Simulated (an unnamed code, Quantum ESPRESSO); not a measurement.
## SnO2 (P4_2/mnm): zone-centre phonons

Wanted: the vibrations of SnO2 (P4_2/mnm) at Γ, by two programs.

Calculated with Quantum ESPRESSO 7.5; DFT LDA, scalar-relativistic, plane waves, PseudoDojo norm-conserving pseudopotentials.

Most raw output is cut from this account.

## Step 1: The starting structure

It takes space group Pnnm (No. 58, orthorhombic). Conventional cell: a = 4.788 Å, b = 4.867 Å, c = 3.241 Å, α = 90.00°, β = 90.00°, γ = 90.00°. Nearest to Sn lie 6 O at 2.09 to 2.10 Å. Nearest to O lie 3 Sn at 2.09 to 2.10 Å. Farther neighbours and most contacts between anions are not listed.

## Step 2: A first look

A cheap run with smearing and empty bands tells whether the crystal has a gap, which decides between fixed occupations and smearing later on.

File probe.in:

```
 &control
    calculation='scf',
    prefix='x',
    outdir='./tmp',
    pseudo_dir='./pseudo',
    tprnfor=.true.,
    tstress=.true.,
    verbosity='high',
 /
 &system
    ibrav=8,
    celldm(1)=9.04801624,
    celldm(2)=1.01641143,
    celldm(3)=0.67687872,
    nat=6,
    ntyp=2,
    ecutwfc=84.0,
    occupations='smearing',
    smearing='gaussian',
    degauss=0.01,
 /
 &electrons
    conv_thr=1.0d-07,
    mixing_beta=0.7,
    electron_maxstep=100,
 /
ATOMIC_SPECIES
 Sn    118.7100  Sn.upf
 O      15.9990  O.upf
ATOMIC_POSITIONS crystal
 Sn     0.500000000   0.500000000   0.500000000
 Sn     0.000000000   0.000000000   0.000000000
 O      0.291855000   0.321042000   0.000000000
 O      0.791855000   0.178958000   0.500000000
 O      0.208145000   0.821042000   0.500000000
 O      0.708145000   0.678958000   0.000000000
K_POINTS automatic
 4 4 6 0 0 0
```

On the command line:

```sh
$ OMP_NUM_THREADS=1 mpirun -n 4 pw.x -nk 4 -in probe.in > probe.out
```

4 MPI ranks of Intel Xeon 6975P-C (Granite Rapids), shared host.

Numbers from this step:

```yaml
volume_per_atom: 12.59 Å³
pressure: -10.83 GPa
gap_on_the_k_mesh: 0.6714 eV
```

A gap of 0.67 eV opens on this mesh, so the crystal is taken as an insulator; the start stands at -11 GPa.

## Step 3: Relaxing the cell and atoms

The relaxation runs at a cutoff a fifth above that of the response, since stress converges more slowly with the basis than frequencies do. Forces and stress are brought to rest with tight thresholds.

File relax.in:

```
 &control
    calculation='vc-relax',
    prefix='x',
    outdir='./tmp',
    pseudo_dir='./pseudo',
    tprnfor=.true.,
    tstress=.true.,
    forc_conv_thr=2.0d-05,
    etot_conv_thr=1.0d-07,
    nstep=40,
 /
 &system
    ibrav=8,
    celldm(1)=9.04801624,
    celldm(2)=1.01641143,
    celldm(3)=0.67687872,
    nat=6,
    ntyp=2,
    ecutwfc=101,
    occupations='fixed',
    nbnd=28,
 /
 &electrons
    conv_thr=1.0d-11,
    mixing_beta=0.7,
    electron_maxstep=100,
 /
 &ions
 /
 &cell
    press_conv_thr=0.2,
 /
ATOMIC_SPECIES
 Sn    118.7100  Sn.upf
 O      15.9990  O.upf
ATOMIC_POSITIONS crystal
 Sn     0.500000000   0.500000000   0.500000000
 Sn     0.000000000   0.000000000   0.000000000
 O      0.291855000   0.321042000   0.000000000
 O      0.791855000   0.178958000   0.500000000
 O      0.208145000   0.821042000   0.500000000
 O      0.708145000   0.678958000   0.000000000
K_POINTS automatic
 4 4 6 0 0 0
```

On the command line:

```sh
$ OMP_NUM_THREADS=1 mpirun -n 4 pw.x -nk 4 -in relax.in > relax.out
```

Relaxation path:

| step | energy less that of the first step (eV) | largest force (eV/Å) | volume (Å³) |
| --- | --- | --- | --- |
| 1 | 0.0000 | 0.1719 | 75.52 |
| 2 | -0.1487 | 0.1466 | 71.44 |
| 3 | -0.1527 | 0.0870 | 71.27 |
| 4 | -0.1548 | 0.0527 | 71.16 |
| 5 | -0.1552 | 0.0563 | 71.13 |
| 6 | -0.1558 | 0.0568 | 71.12 |
| 7 | -0.1566 | 0.0508 | 71.13 |
| 8 | -0.1577 | 0.0409 | 71.15 |
| 9 | -0.1592 | 0.0339 | 71.18 |
| 10 | -0.1610 | 0.0426 | 71.24 |
| 11 | -0.1629 | 0.0600 | 71.30 |
| 12 | -0.1637 | 0.0494 | 71.31 |
| 13 | -0.1641 | 0.0198 | 71.30 |
| 14 | -0.1641 | 0.0036 | 71.31 |
| 15 | -0.1641 | 0.0005 | 71.31 |
| 16 | -0.1641 | 0.0010 | 71.31 |
| 17 | -0.1641 | 0.0011 | 71.31 |
| 18 | -0.1641 | 0.0006 | 71.31 |
| 19 | -0.1640 | 0.0006 | 71.31 |

```
     cell as run  before  after  change
           a (Å)   4.788  4.724  -1.3 %
           b (Å)   4.867  4.724  -2.9 %
           c (Å)   3.241  3.195  -1.4 %
volume (Å³/atom)   12.59  11.88  -5.6 %
```

The atoms that moved most (Å, as changes of fractional coordinates times the final cell):

```
atom      dx      dy     dz  length
  O5  -0.068  -0.070  0.000   0.097
  O6  -0.068   0.070  0.000   0.097
  O3   0.068  -0.070  0.000   0.097
  O4   0.068   0.070  0.000   0.097
```

The relaxed structure:

```
CELL_PARAMETERS angstrom
4.72398 0.00000 0.00000
0.00000 4.72402 0.00000
0.00000 0.00000 3.19531
ATOMIC_POSITIONS crystal
Sn 0.50000 0.50000 0.50000
Sn 0.00000 0.00000 0.00000
O 0.30618 0.30624 0.00000
O 0.80618 0.19376 0.50000
O 0.19382 0.80624 0.50000
O 0.69382 0.69376 0.00000
```

The last row of the table of steps is pw.x's closing run on a basis chosen anew for the final cell, so its energy can jump.

Numbers from this step:

- volume per atom: 11.88 Å³
- pressure: -0.002333 GPa
- gap on the k-mesh: 1.125 eV

The volume changes by -5.6 % from the cell with which this run began.

## Step 4: Self-consistent run for the response

The response is built on this ground state, so it is converged far tighter than an energy would need. With a gap, occupations are fixed, which also allows the response to an electric field.

File scf.in:

```
 &control
    calculation='scf',
    prefix='x',
    outdir='./tmp',
    pseudo_dir='./pseudo',
    tprnfor=.true.,
    tstress=.true.,
 /
 &system
    ibrav=6,
    celldm(1)=8.92706434,
    celldm(3)=0.6764002,
    nat=6,
    ntyp=2,
    ecutwfc=84.0,
    occupations='fixed',
    nbnd=28,
 /
 &electrons
    conv_thr=1.0d-12,
    mixing_beta=0.7,
    electron_maxstep=100,
 /
ATOMIC_SPECIES
 Sn    118.7100  Sn.upf
 O      15.9990  O.upf
ATOMIC_POSITIONS crystal
 Sn     0.500000000   0.500000000   0.500000000
 Sn     0.000000000   0.000000000   0.000000000
 O      0.306210975   0.306210975   0.000000000
 O      0.806210975   0.193789025   0.500000000
 O      0.193789025   0.806210975   0.500000000
 O      0.693789025   0.693789025   0.000000000
K_POINTS automatic
 4 4 8 0 0 0
```

On the command line:

```sh
$ OMP_NUM_THREADS=1 mpirun -n 4 pw.x -nk 4 -in scf.in > scf.out
```

This step gave:

```yaml
pressure: -0.03633 GPa
```

The cell stands at -0.036 GPa, close enough for phonons.

## Step 5: Linear response at Γ

At q = 0 one unit cell holds all displacements; symmetry groups them into irreducible representations that are solved one by one. The response to a field gives ε∞ and the Born charges, which polar modes need.

File ph.in:

```
phonons
 &inputph
    prefix='x',
    outdir='./tmp',
    fildyn='g.dyn',
    tr2_ph=1.0d-18,
    epsil=.true.,
 /
0.000000000000 0.000000000000 0.000000000000
```

On the command line:

```sh
$ OMP_NUM_THREADS=1 mpirun -n 4 ph.x -nk 4 -in ph.in > ph.out
```

Hardware: 4 MPI ranks.

Read from the output:

| Quantity | Value |
| --- | --- |
| miss of the charge sum rule | 0.02156 e |
| largest acoustic frequency at the zone centre before the sum rule | -3.3 cm⁻¹ |
| highest optical zone-centre mode (no LO-TO term) | 755.9 cm⁻¹ |
| lowest optical zone-centre mode | 101.7 cm⁻¹ |
| mean high-frequency dielectric constant | 4.637 |
| largest Born charge in size (third of the trace) | 4.274 e |

Born charge (rows field, columns displacement), before the sum rule (e), principal values of the symmetric part by kind of site:

```
atom  atoms with these values    low  middle   high   mean
 Sn1                        2   3.67    4.55   4.59   4.27
  O3                        4  -2.82   -2.28  -1.33  -2.14
```

In full for O3:

```
-2.07 -0.74  0.00
-0.74 -2.07  0.00
 0.00  0.00 -2.28
```

High-frequency dielectric tensor:

```
4.56 0.00 0.00
0.00 4.56 0.00
0.00 0.00 4.78
```

The acoustic modes at Γ come out as far as 3.3 cm⁻¹ from zero, where they should vanish, a small numerical error; the Born charges miss their sum rule by 0.022 e, which is fair.

## Step 6: Zone-centre analysis

A rigid shift of the crystal must cost nothing, but grids and finite bases break this; the acoustic sum rule is imposed before the matrix is diagonalised again. With Born charges the intensities follow, and the static dielectric tensor.

File dynmat.in:

```
 &input
    fildyn='g.dyn',
    asr='crystal',
    fileig='dynmat.eig',
    lperm=.true.,
 /
```

On the command line:

```sh
$ dynmat.x -in dynmat.in > dynmat.out
```

Read from the output:

```
mean static dielectric constant : 12.13
```

Unit eigenvectors of the mass-weighted matrix after the sum rule; no LO-TO term. Modes at Γ, with each element's share of the kinetic energy:

```
mode  frequency (cm⁻¹)  symmetry  Sn %  O %
   1               0.0  acoustic    79   21
   2               0.0  acoustic    79   21
   3               0.0  acoustic    79   21
   4             101.7       B1g     0  100
   5             146.4       B1u    92    8
   6             222.7        Eu    21   79
   7             222.7        Eu    21   79
   8             280.6        Eu    92    8
   9             280.6        Eu    92    8
  10             347.2       A2g     0  100
  11             463.4       A2u    21   79
  12             468.9        Eg     0  100
  13             468.9        Eg     0  100
  14             562.7       B1u     8   92
  15             598.6        Eu     8   92
  16             598.6        Eu     8   92
  17             628.9       A1g     0  100
  18             755.9       B2g     0  100
```

Displacements in mode 4 (101.7 cm⁻¹), the largest set to 1:
```
Sn1  0.00  0.00  0.00
Sn2  0.00  0.00  0.00
O3   1.00 -1.00  0.00
O4   1.00  1.00  0.00
O5  -1.00 -1.00  0.00
O6  -1.00  1.00  0.00
```

Displacements in mode 12 (468.9 cm⁻¹), the largest set to 1:
```
Sn1  0.00  0.00  0.00
Sn2  0.00  0.00  0.00
O3   0.00  0.00  0.05
O4   0.00  0.00  1.00
O5   0.00  0.00 -1.00
O6   0.00  0.00 -0.05
```

Degenerate modes summed, no LO-TO term. Infrared lines, with heights relative to the strongest:

```
position (cm⁻¹)  lines merged  label  IR intensity, relative
            102             1    B1g                     0.0
            146             1    B1u                     0.0
            223             2     Eu                      43
            281             2     Eu                      10
            347             1    A2g                     0.0
            463             1    A2u                      84
            469             2     Eg                     0.0
            563             1    B1u                     0.0
            599             2     Eu                     100
            629             1    A1g                     0.0
            756             1    B2g                     0.0
```

Static dielectric tensor (ions relaxed, fixed cell):

```
13.16  0.00  0.00
 0.00 13.16  0.00
 0.00  0.00 10.07
```

The rule moves no optical mode by more than 0.1 cm⁻¹.

## Step 7: Sum rules set otherwise: a sum rule for molecules or wires on a crystal

This rule also removes rotations, which suits molecules and not a crystal; it is tried to see the harm.

File dynmat.in:

```
 &input
    fildyn='g.dyn',
    asr='zero-dim',
    fileig='dynmat.eig',
    lperm=.true.,
 /
```

On the command line:

```sh
$ dynmat.x -in dynmat.in > dynmat.out
```

The program raised no error, yet the settings are not those of a careful run.

The fault: a sum rule for molecules or wires on a crystal; 3 optical modes are projected out to zero frequency, as if they were rotations, and the static dielectric tensor is spoilt.

For a crystal the rule has to be 'simple' or 'crystal'.

Zone-centre frequencies as printed; negative means imaginary. Modes:

```csv
mode,frequency (cm⁻¹)
1,0
2,0
3,0
4,0
5,0
6,0
7,207.8
8,249.4
9,253.9
10,339
11,339.2
12,392.2
13,479.3
14,564.1
15,575.2
16,599.4
17,628.9
18,755.9
```

## Step 8: Sum rules set otherwise (asr simple)

The rule can be imposed in more than one way; the choices should agree where the raw error is small.

File dynmat.in:

```
 &input
    fildyn='g.dyn',
    asr='simple',
    fileig='dynmat.eig',
    lperm=.true.,
 /
```

On the command line:

```sh
$ dynmat.x -in dynmat.in > dynmat.out
```

Read from the output:

* lowest optical zone-centre mode: 101.6 cm⁻¹

Zone-centre frequencies as printed; negative means imaginary. Modes:

| mode | frequency (cm⁻¹) |
| --- | --- |
| 1 | 0 |
| 2 | 0 |
| 3 | 0 |
| 4 | 101.6 |
| 5 | 146.4 |
| 6 | 222.7 |
| 7 | 222.7 |
| 8 | 280.6 |
| 9 | 280.6 |
| 10 | 347.1 |
| 11 | 463.4 |
| 12 | 468.9 |
| 13 | 468.9 |
| 14 | 562.8 |
| 15 | 598.6 |
| 16 | 598.6 |
| 17 | 628.9 |
| 18 | 755.9 |

Against the first rule no mode moves by more than 0.2 cm⁻¹.

## Step 9: Modes along a direction of q (1 0 0)

A longitudinal polar mode sets up a macroscopic field that stiffens it; the term hangs on the direction from which q goes to zero.

File dynmat.in:

```
 &input
    fildyn='g.dyn',
    asr='crystal',
    fileig='dynmat.eig',
    q(1)=1.0,
    q(2)=0.0,
    q(3)=0.0,
 /
```

On the command line:

```sh
$ dynmat.x -in dynmat.in > dynmat.out
```

Read from the output:

```yaml
highest_mode_moved_by_the_lo_to_term: 732 cm⁻¹
```

Zone-centre frequencies as printed; negative means imaginary. Modes:

```
mode  frequency (cm⁻¹)
   1                 0
   2                 0
   3                 0
   4             101.7
   5             146.4
   6             222.7
   7             264.1
   8             280.6
   9             328.7
  10             347.2
  11             463.4
  12             468.9
  13             468.9
  14             562.7
  15             598.6
  16             628.9
  17               732
  18             755.9
```

The field moves 3 modes; the highest of them now lies at 732 cm⁻¹, where the highest that moved away lay at 599.

## Step 10: Modes along a direction of q (0 0 1)

File dynmat.in:

```
 &input
    fildyn='g.dyn',
    asr='crystal',
    fileig='dynmat.eig',
    q(1)=0.0,
    q(2)=0.0,
    q(3)=1.0,
 /
```

On the command line:

```sh
$ dynmat.x -in dynmat.in > dynmat.out
```

This step gave:

```yaml
highest_mode_moved_by_the_lo_to_term: 672.4 cm⁻¹
```

Zone-centre frequencies as printed; negative means imaginary. Modes:

| mode | frequency (cm⁻¹) |
| --- | --- |
| 1 | 0 |
| 2 | 0 |
| 3 | 0 |
| 4 | 101.7 |
| 5 | 146.4 |
| 6 | 222.7 |
| 7 | 222.7 |
| 8 | 280.6 |
| 9 | 280.6 |
| 10 | 347.2 |
| 11 | 468.9 |
| 12 | 468.9 |
| 13 | 562.7 |
| 14 | 598.6 |
| 15 | 598.6 |
| 16 | 628.9 |
| 17 | 672.4 |
| 18 | 755.9 |

The field moves one mode, from 463 to 672 cm⁻¹; the others stay.

## Step 11: Modes along a direction of q (1 1 1)

File dynmat.in:

```
 &input
    fildyn='g.dyn',
    asr='crystal',
    fileig='dynmat.eig',
    q(1)=1.0,
    q(2)=1.0,
    q(3)=1.0,
 /
```

On the command line:

```sh
$ dynmat.x -in dynmat.in > dynmat.out
```

This step gave:

* highest mode moved by the LO-TO term: 718.4 cm⁻¹

Zone-centre frequencies as printed; negative means imaginary. Modes:

| mode | frequency (cm⁻¹) |
| --- | --- |
| 1 | 0 |
| 2 | 0 |
| 3 | 0 |
| 4 | 101.7 |
| 5 | 146.4 |
| 6 | 222.7 |
| 7 | 256 |
| 8 | 280.6 |
| 9 | 298.2 |
| 10 | 347.2 |
| 11 | 468.9 |
| 12 | 468.9 |
| 13 | 511.1 |
| 14 | 562.7 |
| 15 | 598.6 |
| 16 | 628.9 |
| 17 | 718.4 |
| 18 | 755.9 |

The field moves 4 modes; the highest of them now lies at 718 cm⁻¹, where the highest that moved away lay at 599.

## Step 12: A second program

The same cell goes through another code at the same cutoff. The files are of one family, but the unnamed code's library holds files of its own making for some heavy elements, so those for Sn may differ. Its k mesh is centred on Γ.

This step: DFT LDA, scalar-relativistic, plane waves, norm-conserving pseudopotentials of its library (PseudoDojo's, some remade) (unnamed code).

File input.yaml:

```yaml
crystal:
  lattice:
    - [4.7239990093, 0.0, 0.0]
    - [0.0, 4.7239990093, 0.0]
    - [0.0, 0.0, 3.1953138734]
  atoms:
    - { symbol: Sn, position: [0.5, 0.5, 0.5] }
    - { symbol: Sn, position: [0.0, 0.0, 0.0] }
    - { symbol: O, position: [0.306210975, 0.306210975, 0.0] }
    - { symbol: O, position: [0.8062109749, 0.193789025, 0.5] }
    - { symbol: O, position: [0.193789025, 0.806210975, 0.5] }
    - { symbol: O, position: [0.6937890251, 0.6937890251, 0.0] }
kpoints:
  mp_grid: { grid: [4, 4, 8] }
hamiltonian:
  xc: lda
  pseudopotentials: { kind: nc, accuracy: standard }
scf:
  occupations: { method: fixed }
output:
  eigenvalues: true
basis:
  ecutwfc: 1142.878
phonons:
  method: dfpt
  dielectric: true
  rigid_motions: translations
  raman: true
```

On the command line:

```sh
$ dft run input.yaml --threads 4 --pin off --max-ram 16384MiB --backend cpu --events-out ev --progress --plain --runs-dir out
```

Run time: 4.5 min. Hardware: 4 threads; peak memory 3.3 GiB; 17 min of CPU time.

This step gave:

| Quantity | Value |
| --- | --- |
| sum-rule residual before enforcement | 4.36e-5 eV/Å² |
| miss of the charge sum rule | 0.006610 e |
| estimated error of the dielectric tensor | 0.02101 |
| estimated error of the Born charges | 0.05457 e |
| lowest optical zone-centre mode | 101.4 cm⁻¹ |
| mean high-frequency dielectric constant | 4.569 |
| largest Born charge in size (third of the trace) | 4.275 e |
| mean static dielectric constant | 12.09 |
| highest mode moved by the LO-TO term | 734.6 cm⁻¹ |

Transverse modes. Infrared lines, with heights relative to the strongest:

```
position (cm⁻¹)  label  IR intensity ((D/Å)²/amu), degenerate modes summed, relative
            101    B1g                                                           0.0
            146    B1u                                                           0.0
            223     Eu                                                            43
            281     Eu                                                            10
            347    A2g                                                           0.0
            463    A2u                                                            84
            469     Eg                                                           0.0
            563    B1u                                                           0.0
            599     Eu                                                           100
            629    A1g                                                           0.0
            756    B2g                                                           0.0
```

Activity x (w_L - w)^4 (n + 1)/w, 532 nm, 300 K. Raman lines, with heights relative to the strongest:

```
position (cm⁻¹)  label  Stokes intensity, strongest 100
            101    B1g                              0.9
            146    B1u                              0.0
            223     Eu                              0.0
            281     Eu                              0.0
            347    A2g                              0.0
            463    A2u                              0.0
            469     Eg                              6.4
            563    B1u                              0.0
            599     Eu                              0.0
            629    A1g                              100
            756    B2g                               23
```

The log warns that the force constants on this k mesh are to be taken as unconverged.

## Step 13: Side by side: QE PseudoDojo and the unnamed code, library NC

Worked out from the results:

- root-mean-square difference: 0.09 cm⁻¹
- largest difference: 0.31 cm⁻¹

The 12 of 15 modes that differ most. Frequencies side by side:

| q (reciprocal lattice) | mode | QE PseudoDojo (cm⁻¹) | unnamed code, library NC (cm⁻¹) |
| --- | --- | --- | --- |
| 0 0 0 | 4 | 101.7 | 101.4 |
| 0 0 0 | 5 | 146.4 | 146.4 |
| 0 0 0 | 6 | 222.7 | 222.7 |
| 0 0 0 | 7 | 222.7 | 222.7 |
| 0 0 0 | 8 | 280.6 | 280.6 |
| 0 0 0 | 9 | 280.6 | 280.6 |
| 0 0 0 | 10 | 347.2 | 347.1 |
| 0 0 0 | 12 | 468.9 | 468.9 |
| 0 0 0 | 13 | 468.9 | 468.9 |
| 0 0 0 | 14 | 562.7 | 562.8 |
| 0 0 0 | 15 | 598.6 | 598.7 |
| 0 0 0 | 18 | 755.9 | 755.9 |

The two runs side by side. Further quantities:

```csv
quantity,QE PseudoDojo,"unnamed code, library NC"
mean ε∞,4.637,4.569
"largest Born charge in size (e; the first before, the second after the charge sum rule)",4.274,4.275
summed IR intensity ((D/Å)²/amu),107.2,107
```

At the zone centre the largest difference (acoustic modes at Γ apart) is 0.04 % of the highest mode.

(Part 1 of 2 ends here.)

[Host names and launcher messages were left out of these logs when they were recorded.]

[Logs are printed without paths, hosts, clocks, repeated set-up lines and the standing remarks that a program may print on its own settings, such as how far it seeks lower states.]

[Hosts, paths, dates, database ids (printed as entryN), source tags and the programs' standing remarks are cut or masked in the printed files.]
